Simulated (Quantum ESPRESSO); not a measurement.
# 1T-ZrS2, 2 layers, AA stacking: a series in biaxial strain, part 6 of 7

What law, if any, do the results for 1T-ZrS2, 2 layers, AA stacking follow against biaxial strain?

Quantum ESPRESSO 7.5; plane-wave DFT, PBE, GBRV ultrasoft pseudopotentials.

So far. Step 6 (Band structure, -4 %): Along this path the valence top lies at Γ and the conduction bottom at M. Step 7 (Relaxing the ions, -3 %): The relaxation lowers the energy by 11 meV an atom.

## (9) Relaxing the ions, 3 %

Level of this step: plane-wave DFT, PBE-D3(BJ), GBRV ultrasoft pseudopotentials (Quantum ESPRESSO 7.5).

The input, m7.relax.in:

```
&control
  prefix = 'm7.relax'
  outdir = './out'
  pseudo_dir = './pseudo'
  nstep = 40
  forc_conv_thr = 0.0003
  calculation = 'relax'
  tstress = .true.
/
&system
  ibrav = 0
  nat = 6
  ntyp = 2
  ecutwfc = 50
  ecutrho = 250
  vdw_corr = 'grimme-d3'
  dftd3_version = 4
  occupations = 'smearing'
  smearing = 'fd'
  degauss = 0.002
/
&electrons
  conv_thr = 1e-09
  mixing_beta = 0.4
  electron_maxstep = 120
  mixing_mode = 'plain'
/
&ions
/
ATOMIC_SPECIES
  S   32.0600  s_pbe_v1.4.uspp.F.UPF
  Zr  91.2240  zr_pbe_v1.uspp.F.UPF
CELL_PARAMETERS angstrom
  3.75273098832000 0.00000000000000 0.00000000000000
  -1.87636549416000 3.24996036990000 0.00000000000000
  0.00000000000000 0.00000000000000 24.50160826000000
ATOMIC_POSITIONS crystal
  S   0.666666666700 0.333333333300 0.322808680200
  Zr  0.000000000000 0.000000000000 0.382400058200
  S   0.333333333300 0.666666666700 0.441873952800
  S   0.666666666700 0.333333333300 0.558126047200
  Zr  0.000000000000 0.000000000000 0.617599941800
  S   0.333333333300 0.666666666700 0.677191319800
K_POINTS automatic
  12 12 1 0 0 0
```

Launch:

```console
OMP_NUM_THREADS=1 mpirun -n 4 pw.x -nk 4 -in m7.relax.in > m7.relax.out
```

The program printed:

```text
[banner, memory and clock lines left out]
Program PWSCF v.7.5 starts
[...]
Message from routine setup:
[...]
number of electrons       =        48.00
     number of Kohn-Sham states=           29
     kinetic-energy cutoff     =      50.0000  Ry
     charge density cutoff     =     250.0000  Ry
[...]
number of k points=    19  Fermi-Dirac smearing, width (Ry)=  0.0020
[...]
Dense  grid:   134531 G-vectors     FFT dimensions: (  36,  36, 240)
[...]
negative rho (up, down):  1.198E-01 0.000E+00
     Starting wfcs are   42 randomized atomic wfcs
[...]
negative rho (up, down):  1.219E-01 0.000E+00
[...]
estimated scf accuracy    <       0.48459372 Ry
[...]
negative rho (up, down):  1.229E-01 0.000E+00
[...]
estimated scf accuracy    <       0.18040639 Ry
[...]
negative rho (up, down):  1.244E-01 0.000E+00
[...]
estimated scf accuracy    <       0.01553731 Ry
[...]
negative rho (up, down):  1.247E-01 0.000E+00
[...]
estimated scf accuracy    <       0.01403731 Ry
[...]
negative rho (up, down):  1.253E-01 0.000E+00
[...]
estimated scf accuracy    <       0.00490570 Ry
[...]
negative rho (up, down):  1.256E-01 0.000E+00
[...]
estimated scf accuracy    <       0.00713559 Ry
[...]
negative rho (up, down):  1.255E-01 0.000E+00
[...]
estimated scf accuracy    <       0.00005317 Ry
[...]
negative rho (up, down):  1.255E-01 0.000E+00
[...]
estimated scf accuracy    <       0.00007869 Ry
[...]
negative rho (up, down):  1.255E-01 0.000E+00
[...]
estimated scf accuracy    <       0.00001114 Ry
[...]
negative rho (up, down):  1.255E-01 0.000E+00
[...]
estimated scf accuracy    <       0.00000106 Ry
[...]
negative rho (up, down):  1.255E-01 0.000E+00
[...]
estimated scf accuracy    <       0.00000033 Ry
[...]
negative rho (up, down):  1.255E-01 0.000E+00
[...]
estimated scf accuracy    <       0.00000003 Ry
[...]
negative rho (up, down):  1.255E-01 0.000E+00
[...]
estimated scf accuracy    <       0.00000001 Ry
[...]
negative rho (up, down):  1.255E-01 0.000E+00
[...]
the Fermi energy is     0.2195 ev
!    total energy              =    -295.49912494 Ry
     estimated scf accuracy    <          2.2E-11 Ry
     smearing contrib. (-TS)   =      -0.00000000 Ry
     internal energy E=F+TS    =    -295.49912494 Ry
[...]
one-electron contribution =   -1702.78373914 Ry
     hartree contribution      =     854.96330154 Ry
     xc contribution           =     -69.16434780 Ry
     ewald contribution        =     621.60630485 Ry
[...]
convergence has been achieved in  14 iterations
     negative rho (up, down):  1.255E-01 0.000E+00
[...]
Total force =     0.040854     Total SCF correction =     0.000012
[...]
negative rho (up, down):  1.255E-01 0.000E+00
[...]
negative rho (up, down):  1.255E-01 0.000E+00
[...]
negative rho (up, down):  1.255E-01 0.000E+00
[...]
estimated scf accuracy    <       0.00010902 Ry
[...]
negative rho (up, down):  1.255E-01 0.000E+00
[...]
estimated scf accuracy    <       0.00003247 Ry
[...]
negative rho (up, down):  1.255E-01 0.000E+00
[...]
estimated scf accuracy    <       0.00000557 Ry
[...]
negative rho (up, down):  1.255E-01 0.000E+00
[...]
estimated scf accuracy    <       0.00000114 Ry
[...]
negative rho (up, down):  1.255E-01 0.000E+00
[...]
estimated scf accuracy    <       0.00000036 Ry
[...]
negative rho (up, down):  1.255E-01 0.000E+00
[...]
estimated scf accuracy    <       0.00000004 Ry
[...]
negative rho (up, down):  1.255E-01 0.000E+00
[...]
estimated scf accuracy    <       0.00000001 Ry
[...]
negative rho (up, down):  1.255E-01 0.000E+00
[...]
estimated scf accuracy    <          4.3E-09 Ry
[...]
negative rho (up, down):  1.255E-01 0.000E+00
[...]
the Fermi energy is     0.2109 ev
!    total energy              =    -295.50061990 Ry
     estimated scf accuracy    <          1.3E-10 Ry
     smearing contrib. (-TS)   =      -0.00000000 Ry
     internal energy E=F+TS    =    -295.50061990 Ry
[...]
one-electron contribution =   -1705.70559964 Ry
     hartree contribution      =     856.43464905 Ry
     xc contribution           =     -69.18600927 Ry
     ewald contribution        =     623.07707875 Ry
[...]
convergence has been achieved in   9 iterations
     negative rho (up, down):  1.255E-01 0.000E+00
[...]
Total force =     0.032329     Total SCF correction =     0.000030
[...]
negative rho (up, down):  1.255E-01 0.000E+00
[...]
negative rho (up, down):  1.255E-01 0.000E+00
[...]
negative rho (up, down):  1.255E-01 0.000E+00
[...]
estimated scf accuracy    <       0.00013499 Ry
[...]
negative rho (up, down):  1.255E-01 0.000E+00
[...]
estimated scf accuracy    <       0.00004043 Ry
[...]
negative rho (up, down):  1.255E-01 0.000E+00
[...]
estimated scf accuracy    <       0.00000564 Ry
[...]
negative rho (up, down):  1.255E-01 0.000E+00
[...]
estimated scf accuracy    <       0.00000164 Ry
[...]
negative rho (up, down):  1.255E-01 0.000E+00
[...]
estimated scf accuracy    <       0.00000051 Ry
[...]
negative rho (up, down):  1.255E-01 0.000E+00
[...]
estimated scf accuracy    <       0.00000006 Ry
[...]
negative rho (up, down):  1.255E-01 0.000E+00
[...]
estimated scf accuracy    <          9.9E-09 Ry
[...]
negative rho (up, down):  1.255E-01 0.000E+00
[...]
estimated scf accuracy    <          3.3E-09 Ry
[...]
negative rho (up, down):  1.255E-01 0.000E+00
[...]
estimated scf accuracy    <          2.7E-10 Ry
[...]
negative rho (up, down):  1.255E-01 0.000E+00
[...]
the Fermi energy is     0.3043 ev
!    total energy              =    -295.50185414 Ry
     estimated scf accuracy    <          5.0E-11 Ry
     smearing contrib. (-TS)   =      -0.00000000 Ry
     internal energy E=F+TS    =    -295.50185414 Ry
[...]
one-electron contribution =   -1708.95772742 Ry
     hartree contribution      =     858.07252560 Ry
     xc contribution           =     -69.20987380 Ry
     ewald contribution        =     624.71406473 Ry
[...]
convergence has been achieved in  10 iterations
     negative rho (up, down):  1.255E-01 0.000E+00
[...]
Total force =     0.022925     Total SCF correction =     0.000017
[...]
negative rho (up, down):  1.255E-01 0.000E+00
[...]
negative rho (up, down):  1.254E-01 0.000E+00
[...]
negative rho (up, down):  1.255E-01 0.000E+00
[...]
negative rho (up, down):  1.254E-01 0.000E+00
[...]
negative rho (up, down):  1.254E-01 0.000E+00
[...]
estimated scf accuracy    <       0.00011702 Ry
[...]
negative rho (up, down):  1.254E-01 0.000E+00
[...]
estimated scf accuracy    <       0.00002842 Ry
[...]
negative rho (up, down):  1.254E-01 0.000E+00
[...]
estimated scf accuracy    <       0.00000335 Ry
[...]
negative rho (up, down):  1.254E-01 0.000E+00
[...]
estimated scf accuracy    <       0.00000197 Ry
[...]
negative rho (up, down):  1.254E-01 0.000E+00
[...]
estimated scf accuracy    <       0.00000071 Ry
[...]
negative rho (up, down):  1.254E-01 0.000E+00
[...]
estimated scf accuracy    <       0.00000015 Ry
[...]
negative rho (up, down):  1.254E-01 0.000E+00
[...]
estimated scf accuracy    <          5.0E-09 Ry
[...]
negative rho (up, down):  1.254E-01 0.000E+00
[...]
estimated scf accuracy    <          1.1E-09 Ry
[...]
negative rho (up, down):  1.254E-01 0.000E+00
[...]
the Fermi energy is     0.3881 ev
!    total energy              =    -295.50308996 Ry
     estimated scf accuracy    <          2.4E-11 Ry
     smearing contrib. (-TS)   =      -0.00000000 Ry
     internal energy E=F+TS    =    -295.50308996 Ry
[...]
one-electron contribution =   -1717.13572019 Ry
     hartree contribution      =     862.19119309 Ry
     xc contribution           =     -69.26823908 Ry
     ewald contribution        =     628.83077981 Ry
[...]
convergence has been achieved in   9 iterations
     negative rho (up, down):  1.254E-01 0.000E+00
[...]
Total force =     0.001024     Total SCF correction =     0.000012
[...]
negative rho (up, down):  1.254E-01 0.000E+00
[...]
negative rho (up, down):  1.253E-01 0.000E+00
[...]
negative rho (up, down):  1.253E-01 0.000E+00
[...]
estimated scf accuracy    <       0.00000002 Ry
[...]
negative rho (up, down):  1.253E-01 0.000E+00
[...]
estimated scf accuracy    <       0.00000002 Ry
[...]
negative rho (up, down):  1.253E-01 0.000E+00
[...]
estimated scf accuracy    <          6.3E-09 Ry
[...]
negative rho (up, down):  1.253E-01 0.000E+00
[...]
estimated scf accuracy    <          1.1E-09 Ry
[...]
negative rho (up, down):  1.253E-01 0.000E+00
[...]
estimated scf accuracy    <          3.0E-10 Ry
[...]
negative rho (up, down):  1.253E-01 0.000E+00
[...]
estimated scf accuracy    <          1.8E-11 Ry
[...]
negative rho (up, down):  1.253E-01 0.000E+00
[...]
estimated scf accuracy    <          5.4E-11 Ry
[...]
negative rho (up, down):  1.253E-01 0.000E+00
[...]
the Fermi energy is     0.3880 ev
!    total energy              =    -295.50309100 Ry
     estimated scf accuracy    <          4.4E-13 Ry
     smearing contrib. (-TS)   =      -0.00000000 Ry
     internal energy E=F+TS    =    -295.50309100 Ry
[...]
one-electron contribution =   -1717.26278260 Ry
     hartree contribution      =     862.25456813 Ry
     xc contribution           =     -69.26810193 Ry
     ewald contribution        =     628.89433408 Ry
[...]
convergence has been achieved in   8 iterations
     negative rho (up, down):  1.253E-01 0.000E+00
[...]
Total force =     0.001014     Total SCF correction =     0.000001
[...]
negative rho (up, down):  1.253E-01 0.000E+00
[...]
WARNING: bfgs curvature condition failed, Theta= 0.818
[...]
negative rho (up, down):  1.252E-01 0.000E+00
[...]
negative rho (up, down):  1.252E-01 0.000E+00
[...]
estimated scf accuracy    <       0.00000003 Ry
[...]
negative rho (up, down):  1.252E-01 0.000E+00
[...]
estimated scf accuracy    <       0.00000007 Ry
[...]
negative rho (up, down):  1.252E-01 0.000E+00
[...]
estimated scf accuracy    <       0.00000001 Ry
[...]
negative rho (up, down):  1.252E-01 0.000E+00
[...]
estimated scf accuracy    <       0.00000001 Ry
[...]
negative rho (up, down):  1.252E-01 0.000E+00
[...]
estimated scf accuracy    <          1.2E-09 Ry
[...]
negative rho (up, down):  1.252E-01 0.000E+00
[...]
estimated scf accuracy    <          3.2E-10 Ry
[...]
negative rho (up, down):  1.252E-01 0.000E+00
[...]
estimated scf accuracy    <          1.8E-10 Ry
[...]
negative rho (up, down):  1.252E-01 0.000E+00
[...]
estimated scf accuracy    <          4.7E-11 Ry
[...]
negative rho (up, down):  1.252E-01 0.000E+00
[...]
estimated scf accuracy    <          1.2E-11 Ry
[...]
negative rho (up, down):  1.252E-01 0.000E+00
[...]
the Fermi energy is     0.3879 ev
!    total energy              =    -295.50309222 Ry
     estimated scf accuracy    <          2.9E-12 Ry
     smearing contrib. (-TS)   =      -0.00000000 Ry
     internal energy E=F+TS    =    -295.50309222 Ry
[...]
one-electron contribution =   -1717.41984649 Ry
     hartree contribution      =     862.33296203 Ry
     xc contribution           =     -69.26799426 Ry
     ewald contribution        =     628.97290142 Ry
[...]
convergence has been achieved in  10 iterations
     negative rho (up, down):  1.252E-01 0.000E+00
[...]
Total force =     0.001006     Total SCF correction =     0.000009
[...]
negative rho (up, down):  1.252E-01 0.000E+00
[...]
negative rho (up, down):  1.251E-01 0.000E+00
[...]
negative rho (up, down):  1.251E-01 0.000E+00
[...]
estimated scf accuracy    <       0.00000008 Ry
[...]
negative rho (up
[...]
the Fermi energy is     0.3876 ev
!    total energy              =    -295.50309726 Ry
     estimated scf accuracy    <          1.6E-12 Ry
     smearing contrib. (-TS)   =      -0.00000000 Ry
     internal energy E=F+TS    =    -295.50309726 Ry
[...]
one-electron contribution =   -1718.14141068 Ry
     hartree contribution      =     862.69342292 Ry
     xc contribution           =     -69.26794427 Ry
     ewald contribution        =     629.33397802 Ry
[...]
convergence has been achieved in   9 iterations
     negative rho (up, down):  1.249E-01 0.000E+00
[...]
Total force =     0.000983     Total SCF correction =     0.000007
[...]
negative rho (up, down):  1.249E-01 0.000E+00
[...]
negative rho (up, down):  1.246E-01 0.000E+00
[...]
negative rho (up, down):  1.246E-01 0.000E+00
[...]
estimated scf accuracy    <       0.00000049 Ry
[...]
negative rho (up, down):  1.246E-01 0.000E+00
[...]
estimated scf accuracy    <       0.00000030 Ry
[...]
negative rho (up, down):  1.246E-01 0.000E+00
[...]
estimated scf accuracy    <       0.00000016 Ry
[...]
negative rho (up, down):  1.246E-01 0.000E+00
[...]
estimated scf accuracy    <          3.9E-09 Ry
[...]
negative rho (up, down):  1.246E-01 0.000E+00
[...]
estimated scf accuracy    <          7.9E-09 Ry
[...]
negative rho (up, down):  1.246E-01 0.000E+00
[...]
estimated scf accuracy    <          1.8E-09 Ry
[...]
negative rho (up, down):  1.246E-01 0.000E+00
[...]
estimated scf accuracy    <          2.4E-10 Ry
[...]
negative rho (up, down):  1.246E-01 0.000E+00
[...]
estimated scf accuracy    <          2.4E-11 Ry
[...]
negative rho (up, down):  1.246E-01 0.000E+00
[...]
the Fermi energy is     0.3875 ev
!    total energy              =    -295.50310176 Ry
     estimated scf accuracy    <          2.4E-12 Ry
     smearing contrib. (-TS)   =      -0.00000000 Ry
     internal energy E=F+TS    =    -295.50310176 Ry
[...]
one-electron contribution =   -1718.81531542 Ry
     hartree contribution      =     863.03023383 Ry
     xc contribution           =     -69.26800629 Ry
     ewald contribution        =     629.67115578 Ry
[...]
convergence has been achieved in   9 iterations
     negative rho (up, down):  1.246E-01 0.000E+00
[...]
Total force =     0.000964     Total SCF correction =     0.000007
[...]
negative rho (up, down):  1.246E-01 0.000E+00
[...]
```

The job ended after 12 min (4 MPI ranks of Arm Neoverse V1, shared host; peak memory 1.1 GiB).

The steps of the relaxation:

```csv
step,energy less that of the first step (eV),largest force (eV/Å)
1,0.0000,0.5260
2,-0.0203,0.4188
3,-0.0371,0.3003
4,-0.0515,0.1213
5,-0.0539,0.0116
6,-0.0540,0.0112
7,-0.0540,0.0107
8,-0.0540,0.0113
9,-0.0540,0.0119
10,-0.0541,0.0124
11,-0.0542,0.0126
12,-0.0543,0.0126
13,-0.0545,0.0122
14,-0.0547,0.0110
15,-0.0550,0.0088
16,-0.0552,0.0045
```

The atoms that moved most (Å):

```csv
atom,dx,dy,dz,length
S6,0.000,0.000,-0.087,0.087
S1,0.000,0.000,0.087,0.087
Zr2,0.000,0.000,0.035,0.035
Zr5,0.000,0.000,-0.035,0.035
S3,0.000,0.000,-0.017,0.017
S4,0.000,0.000,0.017,0.017
```

Final coordinates:

```xyz
6
Lattice="3.7527 0.0000 0.0000 -1.8764 3.2500 0.0000 0.0000 0.0000 24.5016" Properties=species:S:1:pos:R:3
S     1.8764    1.0833    7.9960
Zr    0.0000    0.0000    9.4042
S     0.0000    2.1666   10.8095
S     1.8764    1.0833   13.6921
Zr    0.0000    0.0000   15.0974
S     0.0000    2.1666   16.5056
```

The relaxation lowers the energy by 9 meV an atom.

Numbers from this step:

| Item | Value |
| --- | --- |
| free energy | -4020.5256 eV |
| Fermi energy | 0.3884 eV |

## (10) Self-consistent run, 3 %

Level of this step: plane-wave DFT, PBE, GBRV ultrasoft pseudopotentials (Quantum ESPRESSO 7.5).

The input, m7.scf.in:

```
&control
  prefix = 'm7.scf'
  outdir = './out'
  pseudo_dir = './pseudo'
  calculation = 'scf'
  tprnfor = .true.
/
&system
  ibrav = 0
  nat = 6
  ntyp = 2
  ecutwfc = 40
  ecutrho = 200
  occupations = 'smearing'
  smearing = 'fd'
  degauss = 0.002
  nbnd = 28
/
&electrons
  conv_thr = 1e-09
  mixing_beta = 0.4
  electron_maxstep = 120
  mixing_mode = 'plain'
/
ATOMIC_SPECIES
  S   32.0600  s_pbe_v1.4.uspp.F.UPF
  Zr  91.2240  zr_pbe_v1.uspp.F.UPF
CELL_PARAMETERS angstrom
  3.75273098832000 0.00000000000000 0.00000000000000
  -1.87636549416000 3.24996036990000 0.00000000000000
  0.00000000000000 0.00000000000000 24.50160826000000
ATOMIC_POSITIONS crystal
  S   0.666666666700 0.333333333300 0.326346541000
  Zr  0.000000000000 0.000000000000 0.383818263100
  S   0.333333333300 0.666666666700 0.441175301300
  S   0.666666666700 0.333333333300 0.558824698700
  Zr  0.000000000000 0.000000000000 0.616181736900
  S   0.333333333300 0.666666666700 0.673653459000
K_POINTS automatic
  12 12 1 0 0 0
```

Launch:

```console
OMP_NUM_THREADS=1 mpirun -n 4 pw.x -nk 4 -in m7.scf.in > m7.scf.out
```

The program printed:

```text
[banner, memory and clock lines left out]
Program PWSCF v.7.5 starts
[...]
Message from routine setup:
[...]
number of electrons       =        48.00
     number of Kohn-Sham states=           28
     kinetic-energy cutoff     =      40.0000  Ry
     charge density cutoff     =     200.0000  Ry
[...]
number of k points=    19  Fermi-Dirac smearing, width (Ry)=  0.0020
[...]
Dense  grid:    96077 G-vectors     FFT dimensions: (  32,  32, 216)
[...]
negative rho (up, down):  1.228E-01 0.000E+00
     Starting wfcs are   42 randomized atomic wfcs
[...]
negative rho (up, down):  1.246E-01 0.000E+00
[...]
estimated scf accuracy    <       0.46265043 Ry
[...]
negative rho (up, down):  1.259E-01 0.000E+00
[...]
estimated scf accuracy    <       0.07869391 Ry
[...]
negative rho (up, down):  1.271E-01 0.000E+00
[...]
estimated scf accuracy    <       0.00886589 Ry
[...]
negative rho (up, down):  1.280E-01 0.000E+00
[...]
estimated scf accuracy    <       0.00278165 Ry
[...]
negative rho (up, down):  1.281E-01 0.000E+00
[...]
estimated scf accuracy    <       0.00052428 Ry
[...]
negative rho (up, down):  1.280E-01 0.000E+00
[...]
estimated scf accuracy    <       0.00014674 Ry
[...]
negative rho (up, down):  1.280E-01 0.000E+00
[...]
estimated scf accuracy    <       0.00008256 Ry
[...]
negative rho (up, down):  1.279E-01 0.000E+00
[...]
estimated scf accuracy    <       0.00001979 Ry
[...]
negative rho (up, down):  1.279E-01 0.000E+00
[...]
estimated scf accuracy    <       0.00000636 Ry
[...]
negative rho (up, down):  1.279E-01 0.000E+00
[...]
estimated scf accuracy    <       0.00000099 Ry
[...]
negative rho (up, down):  1.279E-01 0.000E+00
[...]
estimated scf accuracy    <       0.00000024 Ry
[...]
negative rho (up, down):  1.279E-01 0.000E+00
[...]
estimated scf accuracy    <       0.00000004 Ry
[...]
negative rho (up, down):  1.279E-01 0.000E+00
[...]
estimated scf accuracy    <       0.00000001 Ry
[...]
negative rho (up, down):  1.279E-01 0.000E+00
[...]
the Fermi energy is     0.3185 ev
!    total energy              =    -295.38102225 Ry
     estimated scf accuracy    <          4.6E-10 Ry
     smearing contrib. (-TS)   =      -0.00000000 Ry
     internal energy E=F+TS    =    -295.38102225 Ry
[...]
one-electron contribution =   -1740.18129071 Ry
     hartree contribution      =     873.71402183 Ry
     xc contribution           =     -69.27269591 Ry
     ewald contribution        =     640.35894253 Ry
     convergence has been achieved in  14 iterations
     negative rho (up, down):  1.279E-01 0.000E+00
[...]
Total force =     0.006180     Total SCF correction =     0.000041
[...]
```

Wall time 43 s (4 MPI ranks); peak memory 0.75 GiB; 2.9 min of CPU time.

Numbers from this step:

```
free energy                          : -4018.8635 eV
Fermi energy                         : 0.3185 eV
valence top, on the run's zero       : -0.3443 eV
conduction bottom, on the run's zero : 0.9695 eV
gap by band count                    : 1.314 eV
```

[end of part 6 of 7]

[Logs are printed without paths, hosts, clocks, repeated set-up lines and the standing remarks that a program may print on its own settings, such as how far it seeks lower states.]

[Hosts, paths, dates, database ids (printed as entryN), source tags and the programs' standing remarks are cut or masked in the printed files.]

[Maps of the electrostatic potential energy from the unnamed code leave out the sawtooth potential of an applied field or a dipole correction, so their vacuum need not be flat; planar profiles and work functions include it.]
